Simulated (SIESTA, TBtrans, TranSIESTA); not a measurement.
# Green-function transport: K chain with one Li atom in line, part 3 of 5

Aim: the current through K chain with one Li atom in line as the bias grows, with the potential solved under bias. The current runs along the third cell vector; the first and last atoms are layers of the leads.

SIESTA 5.4.2, TranSIESTA 5.4.2 and TBtrans 5.4.2; PBE, numerical atomic orbitals (SZP), PseudoDojo norm-conserving files converted to PSML; Green functions with half-infinite leads (the session's first sound run).

So far, transmission at the Fermi level: step 4 (T(E) at 0 V) 0.925. Also open channels of the lead: step 4 1.000.

## (6) Transmission and current under bias, bias 0.25 V

This step: PBE, numerical atomic orbitals (SZP), PseudoDojo norm-conserving files converted to PSML; open system by non-equilibrium Green functions (TBtrans 5.4.2).

The transmission is formed anew from the Hamiltonian under bias, and the current is its integral weighted by the difference of the leads' Fermi functions.

Contents of TBT.fdf:

```
TS.Voltage 0.25 eV
%block TBT.k
  1 0 0 0.0
  0 1 0 0.0
  0 0 1 0.0
%endblock TBT.k
%block TBT.Contour.line
  from -2.0125 eV to 2.0125 eV
  delta 0.025 eV
  method mid-rule
%endblock TBT.Contour.line
TBT.T.Bulk true
TBT.DOS.Gf true
TBT.T.Eig 3
TBT.Elecs.Eta 0.0001 eV
TBT.DOS.A true
TBT.Current.Orb true
%include DEV.fdf
```

Launch:

```console
$ OMP_NUM_THREADS=1 mpirun -n 4 tbtrans TBT.fdf > main.tbt0.25.out
```

The program printed:

```text
[set-up: chosen lines alone; mixer, timer, moment and ruler lines and repeats of a warning are left out throughout]
                           *  WELCOME TO TBtrans  *
reinit: Reading from file TBT.fdf
reinit: System Label: DEV
tbt: Number of transport k-points = 1
tbt: Electronic temperature (reference)             =  300.0000 K
tbt: Voltage                                        =    0.2500 Volts
tbt:           >> Electrodes <<
tbt: >> Left
tbt:   Chemical shift                               =    0.125000 eV
tbt:   Electronic temperature                       =  300.000000 K
tbt:   Electrode self-energy imaginary Eta          =  0.1000E-03 eV
tbt: >> Right
tbt:   Chemical shift                               =   -0.125000 eV
tbt:   Electronic temperature                       =  300.000000 K
tbt:   Electrode self-energy imaginary Eta          =  0.1000E-03 eV
ts:              >> TBtrans contour <<
 Left principal cell is perfect!
 Right principal cell is perfect!
Region (5): [A]-device
  [ 3 -- 7 ]
  [ 1 -- 2 ]
  [ 3 -- 4 ]
  [ 8 -- 9 ]
  [ 6 -- 7 ]
Region (4): [TRI] device region
tbt: [memory] sum of electrode and sparse: 139.074 kB
tbt: Estimated file size of DEV.TBT.nc: 1.088 MB
[...]
Currents (ensure entire Fermi function window):
Left -> Right, V [V] / I [A]: 0.250000     V / 0.885987E-05 A
Left -> Right, V [V] / P [W]: 0.250000     V / -.109701E-05 W
```

Elapsed: 0.64 s, on 4 MPI ranks of Arm Neoverse V2, shared host; peak memory 0.19 GiB.

Numbers from this step:

- transmission at the Fermi level: 0.9156
- current: 1.77e-5 A, both spins

One spin; bias 0.25 V; set to 0 where a lead has no channel. The transmission by energy, zero at the mean Fermi level:

| energy (eV) | transmission |
| --- | --- |
| -2.000 | 0 |
| -1.900 | 0 |
| -1.800 | 0 |
| -1.700 | 0 |
| -1.600 | 0 |
| -1.500 | 0 |
| -1.400 | 0 |
| -1.300 | 0 |
| -1.200 | 0 |
| -1.100 | 0 |
| -1.000 | 0 |
| -0.900 | 0 |
| -0.800 | 0 |
| -0.700 | 0 |
| -0.600 | 0 |
| -0.500 | 0.604 |
| -0.400 | 0.817 |
| -0.300 | 0.852 |
| -0.200 | 0.879 |
| -0.100 | 0.900 |
| 0.000 | 0.916 |
| 0.100 | 0.929 |
| 0.200 | 0.942 |
| 0.300 | 0.957 |
| 0.400 | 0.971 |
| 0.500 | 0.983 |
| 0.600 | 0.992 |
| 0.700 | 0.998 |
| 0.800 | 1.000 |
| 0.825 | 1.000 |
| 0.900 | 0.999 |
| 1.000 | 0.996 |
| 1.100 | 0.991 |
| 1.200 | 0.988 |
| 1.300 | 0.989 |
| 1.400 | 0.992 |
| 1.500 | 0.00397 |
| 1.600 | 5.4e-4 |
| 1.700 | 0.644 |
| 1.800 | 0.813 |
| 1.900 | 0.881 |
| 2.000 | 0.951 |

The current is 17.7 μA for both spins, so I/V is 0.915 G0. TBtrans prints one spin, half of that. By hand: Landauer's sum over the window from -0.125 to 0.125 eV: T at five even points is 0.896, 0.907, 0.916, 0.924, 0.932, Simpson's rule gives a mean of 0.915, and I ≈ 77.48 µS × 0.915 × 0.25 V = 17.7 μA, with sharp Fermi edges.

## (7) The open system under bias, bias 0.5 V

This step: PBE, numerical atomic orbitals (SZP), PseudoDojo norm-conserving files converted to PSML; open system by non-equilibrium Green functions (TranSIESTA 5.4.2).

The bias moves on to 0.5 V from the last converged density.

Contents of DEV.fdf:

```
SystemLabel DEV
NumberOfAtoms 9
NumberOfSpecies 2
%block ChemicalSpeciesLabel
  1 19 K
  2 3 Li
%endblock ChemicalSpeciesLabel
LatticeConstant 1.0 Ang
%block LatticeVectors
  9.000000 0.000000 0.000000
  0.000000 9.000000 0.000000
  0.000000 0.000000 35.721200
%endblock LatticeVectors
AtomicCoordinatesFormat Ang
%block AtomicCoordinatesAndAtomicSpecies
  4.500000 4.500000 2.050000 1
  4.500000 4.500000 6.150000 1
  4.500000 4.500000 10.250000 1
  4.500000 4.500000 14.350000 1
  4.500000 4.500000 17.860600 2
  4.500000 4.500000 21.371200 1
  4.500000 4.500000 25.471200 1
  4.500000 4.500000 29.571200 1
  4.500000 4.500000 33.671200 1
%endblock AtomicCoordinatesAndAtomicSpecies
XC.Functional GGA
XC.Authors PBE
PAO.BasisSize SZP
PAO.EnergyShift 0.01 Ry
PAO.SplitNorm 0.15
Mesh.Cutoff 300 Ry
ElectronicTemperature 300 K
Spin non-polarized
MaxSCFIterations 120
SCF.MustConverge true
SCF.DM.Tolerance 0.002
SCF.H.Tolerance 0.03 eV
TS.SCF.DM.Tolerance 0.0001
TS.SCF.H.Tolerance 3.675e-04 Ry
SCF.Mixer.Method Pulay
SCF.Mixer.Weight 0.1
SCF.Mixer.History 4
WriteMullikenPop 1
PAO.Polarization.NonPerturbative true
%block kgrid.MonkhorstPack
  1 0 0 0.0
  0 1 0 0.0
  0 0 5 0.0
%endblock kgrid.MonkhorstPack
%block TS.Elecs
  Left
  Right
%endblock TS.Elecs
%block TS.Elec.Left
  HS ELEC.TSHS
  DM-init bulk
  chemical-potential Left
  semi-inf-direction -A3
  electrode-position 1
  bulk true
  Eta 0.0001 eV
  Out-of-core true
  tbt.Out-of-core false
%endblock TS.Elec.Left
%block TS.Elec.Right
  HS ELEC.TSHS
  DM-init bulk
  chemical-potential Right
  semi-inf-direction +A3
  electrode-position end -1
  bulk true
  Eta 0.0001 eV
  Out-of-core true
  tbt.Out-of-core false
%endblock TS.Elec.Right
%block TS.ChemPots
  Left
  Right
%endblock TS.ChemPots
%block TS.ChemPot.Left
  mu V/2
  contour.eq
    begin
      C-Left
      T-Left
    end
%endblock TS.ChemPot.Left
%block TS.Contour.C-Left
  part circle
  from -70.0 eV + V/2 to -10 kT + V/2
  points 40
  method g-legendre
%endblock TS.Contour.C-Left
%block TS.Contour.T-Left
  part tail
  from prev to inf
  points 10
  method g-fermi
%endblock TS.Contour.T-Left
%block TS.ChemPot.Right
  mu -V/2
  contour.eq
    begin
      C-Right
      T-Right
    end
%endblock TS.ChemPot.Right
%block TS.Contour.C-Right
  part circle
  from -70.0 eV - V/2 to -10 kT - V/2
  points 40
  method g-legendre
%endblock TS.Contour.C-Right
%block TS.Contour.T-Right
  part tail
  from prev to inf
  points 10
  method g-fermi
%endblock TS.Contour.T-Right
TS.Elecs.Neglect.Principal true
TS.Contours.Eq.Pole 2.5 eV
%block TS.Contours.nEq
  neq
%endblock TS.Contours.nEq
%block TS.Contour.nEq.neq
  part line
  from -|V|/2 - 5 kT to |V|/2 + 5 kT
  delta 0.02 eV
  method mid-rule
%endblock TS.Contour.nEq.neq
SaveElectrostaticPotential true
DM.UseSaveDM true
SolutionMethod transiesta
TS.Voltage 0.5 eV
TS.SCF.dQ.Converge false
TS.Contours.nEq.Eta 0.005 eV
```

Launch:

```console
$ OMP_NUM_THREADS=1 mpirun -n 4 siesta DEV.fdf > main.scf0.5.out
```

The program printed:

```text
[...]
initatomlists: Number of atoms, orbitals, and projectors:      9    69   152
siesta: k-grid: Number of k-points = 3
ts: Voltage                                         =    0.5000 Volts
Attempting to read DM, EDM from TSDE file... Succeeded...
InitMesh: MESH = 96 x 96 x 384 = 3538944
[...]
iscf     Eharris(eV)        E_KS(eV)     FreeEng(eV)     dDmax    Ef(eV) dHmax(eV)
[...]
ts-scf:    8    -8309.388291    -8309.390327    -8309.390327  0.000219 -2.325368  0.008544
ts-q:    38.766    17.738     0.213    17.738     0.262 -0.210E-01
[...]
ts-q:    38.766    17.738     0.213    17.738     0.262 -0.207E-01
ts-scf:   11    -8309.387457    -8309.387117    -8309.387117  0.000078 -2.325368  0.000598
[...]
SCF Convergence by DM+H criterion
max |DM_out - DM_in|         :     0.0000777334
max |H_out - H_in|      (eV) :     0.0005979481
     Q(TS) - Q(dev)          :    -0.0207467388
SCF cycle converged after 11 iterations
Total charge                  [Q]  :     74.97925
Excess charge                [dQ]  : -2.07467E-02
siesta:         Total =   -6726.418457
siesta:         Fermi =      -2.325368
dhscf: Vacuum level (max, mean) =    0.305520    0.002442 eV
Job completed
```

Wall time 14 s (4 MPI ranks); peak memory 1.2 GiB.

Electrostatic, mean over the points within 1.5 Å of the atoms' projections. Potential energy less that at 0 V, bias 0.5 V against z:

| z (Å) | potential energy less that at 0 V, bias 0.5 V (eV) |
| --- | --- |
| 0 | 0.250 |
| 1 | 0.236 |
| 2 | 0.221 |
| 3 | 0.204 |
| 4 | 0.187 |
| 5 | 0.172 |
| 6 | 0.165 |
| 7 | 0.147 |
| 8 | 0.0588 |
| 9 | 0.0241 |
| 10 | 0.0307 |
| 11 | 0.0511 |
| 12 | 0.0720 |
| 13 | 0.0654 |
| 14 | 0.0213 |
| 15 | -0.0383 |
| 16 | -0.0813 |
| 17 | -0.0699 |
| 18 | -0.0108 |
| 19 | 0.0434 |
| 20 | 0.0311 |
| 21 | -0.0192 |
| 22 | -0.0766 |
| 23 | -0.120 |
| 24 | -0.128 |
| 25 | -0.123 |
| 26 | -0.132 |
| 27 | -0.161 |
| 28 | -0.206 |
| 29 | -0.235 |
| 30 | -0.218 |
| 31 | -0.213 |
| 32 | -0.215 |
| 33 | -0.222 |
| 34 | -0.231 |
| 35 | -0.242 |

The open region is not held to a fixed charge; it ends 0.021 electron under neutrality, which is small. Over a third of the bias falls in the electrode layers or within 2 Å of them; a longer scattering region was not tried.

## (8) Transmission and current under bias, bias 0.5 V

This step: PBE, numerical atomic orbitals (SZP), PseudoDojo norm-conserving files converted to PSML; open system by non-equilibrium Green functions (TBtrans 5.4.2).

TBT.fdf: that of step 6 with these lines changed.

```diff
@@ -1,2 +1,2 @@
-TS.Voltage 0.25 eV
+TS.Voltage 0.5 eV
 %block TBT.k
```

Launch:

```console
$ OMP_NUM_THREADS=1 mpirun -n 4 tbtrans TBT.fdf > main.tbt0.5.out
```

The program printed:

```text
[set-up: chosen lines alone; mixer, timer, moment and ruler lines and repeats of a warning are left out throughout]
                           *  WELCOME TO TBtrans  *
reinit: Reading from file TBT.fdf
reinit: System Label: DEV
tbt: Number of transport k-points = 1
tbt: Electronic temperature (reference)             =  300.0000 K
tbt: Voltage                                        =    0.5000 Volts
tbt:           >> Electrodes <<
tbt: >> Left
tbt:   Chemical shift                               =    0.250000 eV
tbt:   Electronic temperature                       =  300.000000 K
[...]
tbt:   Chemical shift                               =   -0.250000 eV
tbt:   Electronic temperature                       =  300.000000 K
tbt:   Electrode self-energy imaginary Eta          =  0.1000E-03 eV
ts:              >> TBtrans contour <<
 Left principal cell is perfect!
 Right principal cell is perfect!
Region (5): [A]-device
  [ 3 -- 7 ]
  [ 1 -- 2 ]
  [ 3 -- 4 ]
  [ 8 -- 9 ]
  [ 6 -- 7 ]
Region (4): [TRI] device region
tbt: [memory] sum of electrode and sparse: 139.074 kB
tbt: Estimated file size of DEV.TBT.nc: 1.088 MB
[...]
Currents (ensure entire Fermi function window):
Left -> Right, V [V] / I [A]: 0.500000     V / 0.171217E-04 A
Left -> Right, V [V] / P [W]: 0.500000     V / -.419688E-05 W
```

Wall time 0.64 s (4 MPI ranks); peak memory 0.2 GiB.

One spin; bias 0.5 V; set to 0 where a lead has no channel. Table of transmission by energy, zero at the mean Fermi level:

| energy (eV) | transmission |
| --- | --- |
| -2.000 | 0 |
| -1.900 | 0 |
| -1.800 | 0 |
| -1.700 | 0 |
| -1.600 | 0 |
| -1.500 | 0 |
| -1.400 | 0 |
| -1.300 | 0 |
| -1.200 | 0 |
| -1.100 | 0 |
| -1.000 | 0 |
| -0.900 | 0 |
| -0.800 | 0 |
| -0.700 | 0 |
| -0.600 | 0 |
| -0.500 | 0 |
| -0.400 | 0 |
| -0.300 | 0.871 |
| -0.200 | 0.849 |
| -0.100 | 0.860 |
| 0.000 | 0.877 |
| 0.100 | 0.900 |
| 0.200 | 0.927 |
| 0.300 | 0.955 |
| 0.400 | 0.977 |
| 0.500 | 0.990 |
| 0.600 | 0.997 |
| 0.700 | 0.999 |
| 0.800 | 1.000 |
| 0.825 | 1.000 |
| 0.900 | 0.999 |
| 1.000 | 0.998 |
| 1.100 | 0.996 |
| 1.200 | 0.997 |
| 1.300 | 0.992 |
| 1.400 | 0.00204 |
| 1.500 | 4.8e-4 |
| 1.600 | 2.6e-4 |
| 1.700 | 3.2e-4 |
| 1.800 | 1.62 |
| 1.900 | 0.952 |
| 2.000 | 0.912 |

The current is 34.2 μA for both spins, so I/V is 0.884 G0. TBtrans prints one spin, half of that.

## (9) The open system under bias, bias 0.75 V

This step: PBE, numerical atomic orbitals (SZP), PseudoDojo norm-conserving files converted to PSML; open system by non-equilibrium Green functions (TranSIESTA 5.4.2).

The bias moves on to 0.75 V from the last converged density.

DEV.fdf: that of step 7 with these lines changed.

```diff
@@ -133,3 +133,3 @@
 SolutionMethod transiesta
-TS.Voltage 0.5 eV
+TS.Voltage 0.75 eV
 TS.SCF.dQ.Converge false
```

Launch:

```console
$ OMP_NUM_THREADS=1 mpirun -n 4 siesta DEV.fdf > main.scf0.75.out
```

The program printed:

```text
[...]
initatomlists: Number of atoms, orbitals, and projectors:      9    69   152
siesta: k-grid: Number of k-points = 3
ts: Voltage                                         =    0.7500 Volts
Attempting to read DM, EDM from TSDE file... Succeeded...
InitMesh: MESH = 96 x 96 x 384 = 3538944
[...]
iscf     Eharris(eV)        E_KS(eV)     FreeEng(eV)     dDmax    Ef(eV) dHmax(eV)
[...]
ts-scf:   16    -8309.280599    -8309.280892    -8309.280892  0.000240 -2.325368  0.002883
ts-q:    38.768    17.738     0.155    17.738     0.253 -0.861E-01
[...]
ts-q:    38.767    17.738     0.155    17.738     0.253 -0.862E-01
ts-scf:   19    -8309.283774    -8309.283220    -8309.283220  0.000030 -2.325368  0.000461
[...]
SCF Convergence by DM+H criterion
max |DM_out - DM_in|         :     0.0000300162
max |H_out - H_in|      (eV) :     0.0004614671
     Q(TS) - Q(dev)          :    -0.0862116873
SCF cycle converged after 19 iterations
Total charge                  [Q]  :     74.91379
Excess charge                [dQ]  : -8.62117E-02
siesta:         Total =   -6726.314561
siesta:         Fermi =      -2.325368
dhscf: Vacuum level (max, mean) =    0.311959   -0.057996 eV
Job completed
```

Run time: 21 s. Hardware: 4 MPI ranks; peak memory 1.2 GiB.

Electrostatic, mean over the points within 1.5 Å of the atoms' projections. Potential energy less that at 0 V, bias 0.75 V against z:

z (Å), potential energy less that at 0 V, bias 0.75 V (eV) and a bar from the least value:
```
        0      0.374 ##############################
        1      0.341 #############################
        2      0.303 ###########################
        3      0.259 #########################
        4      0.210 #######################
        5      0.158 #####################
        6      0.125 ####################
        7      0.048 #################
        8     -0.176 #######
        9     -0.230 #####
       10     -0.166 ########
       11     -0.076 ############
       12      0.016 ###############
       13      0.051 #################
       14     -0.009 ##############
       15     -0.113 ##########
       16     -0.207 ######
       17     -0.228 #####
       18     -0.153 ########
       19     -0.044 #############
       20     -0.037 #############
       21     -0.100 ###########
       22     -0.180 #######
       23     -0.250 ####
       24     -0.277 ###
       25     -0.273 ###
       26     -0.286 ###
       27     -0.319 ##
       28     -0.352 
       29     -0.358 
       30     -0.324 #
       31     -0.309 ##
       32     -0.309 ##
       33     -0.318 ##
       34     -0.334 #
       35     -0.357
```

The open region is not held to a fixed charge; it ends 0.086 electron under neutrality, which can shift levels. Over a third of the bias falls in the electrode layers or within 2 Å of them; a longer scattering region was not tried.

## (10) Transmission and current under bias, bias 0.75 V

This step: PBE, numerical atomic orbitals (SZP), PseudoDojo norm-conserving files converted to PSML; open system by non-equilibrium Green functions (TBtrans 5.4.2).

TBT.fdf: that of step 8 with these lines changed.

```diff
@@ -1,2 +1,2 @@
-TS.Voltage 0.5 eV
+TS.Voltage 0.75 eV
 %block TBT.k
```

Launch:

```console
$ OMP_NUM_THREADS=1 mpirun -n 4 tbtrans TBT.fdf > main.tbt0.75.out
```

The program printed:

```text
[set-up: chosen lines alone; mixer, timer, moment and ruler lines and repeats of a warning are left out throughout]
                           *  WELCOME TO TBtrans  *
reinit: Reading from file TBT.fdf
reinit: System Label: DEV
tbt: Number of transport k-points = 1
tbt: Electronic temperature (reference)             =  300.0000 K
tbt: Voltage                                        =    0.7500 Volts
tbt:           >> Electrodes <<
tbt: >> Left
tbt:   Chemical shift                               =    0.375000 eV
tbt:   Electronic temperature                       =  300.000000 K
[...]
tbt:   Chemical shift                               =   -0.375000 eV
tbt:   Electronic temperature                       =  300.000000 K
tbt:   Electrode self-energy imaginary Eta          =  0.1000E-03 eV
ts:              >> TBtrans contour <<
 Left principal cell is perfect!
 Right principal cell is perfect!
Region (5): [A]-device
  [ 3 -- 7 ]
  [ 1 -- 2 ]
  [ 3 -- 4 ]
  [ 8 -- 9 ]
  [ 6 -- 7 ]
Region (4): [TRI] device region
tbt: [memory] sum of electrode and sparse: 139.074 kB
tbt: Estimated file size of DEV.TBT.nc: 1.088 MB
[...]
Currents (ensure entire Fermi function window):
Left -> Right, V [V] / I [A]: 0.750000     V / 0.194038E-04 A
Left -> Right, V [V] / P [W]: 0.750000     V / -.536253E-05 W
```

It took 0.64 s on 4 MPI ranks; peak memory 0.2 GiB.

One spin; bias 0.75 V; set to 0 where a lead has no channel. Table of transmission by energy, zero at the mean Fermi level:

energy (eV), transmission and a bar:
```
   -2.000      0.000 
   -1.900      0.000 
   -1.800      0.000 
   -1.700      0.000 
   -1.600      0.000 
   -1.500      0.000 
   -1.400      0.000 
   -1.300      0.000 
   -1.200      0.000 
   -1.100      0.000 
   -1.000      0.000 
   -0.900      0.000 
   -0.800      0.000 
   -0.700      0.000 
   -0.600      0.000 
   -0.500      0.000 
   -0.400      0.000 
   -0.300      0.000 
   -0.200      0.526 ################
   -0.100      0.661 ####################
    0.000      0.763 #######################
    0.100      0.858 ##########################
    0.200      0.937 ############################
    0.300      0.984 ##############################
    0.400      0.999 ##############################
    0.500      0.997 ##############################
    0.600      0.993 ##############################
    0.700      0.993 ##############################
    0.800      0.997 ##############################
    0.900      1.000 ##############################
    1.000      0.997 ##############################
    1.100      0.992 ##############################
    1.200      0.955 #############################
    1.300      0.001 
    1.400      0.000 
    1.500      0.000 
    1.600      0.000 
    1.700      0.047 #
    1.800      0.221 #######
    1.900      0.203 ######
    1.975      0.527 ################
    2.000      0.486 ###############
```

The current is 38.8 μA for both spins, so I/V is 0.668 G0. TBtrans prints one spin, half of that.

(Part 3 of 5 ends here.)

[Logs are printed without paths, hosts, clocks, repeated set-up lines and the standing remarks that a program may print on its own settings, such as how far it seeks lower states.]

[Hosts, paths, dates, database ids (printed as entryN), source tags and the programs' standing remarks are cut or masked in the printed files.]

[The hand estimate by Mott's formula is printed only where it lies within 25 % of the full integral.]
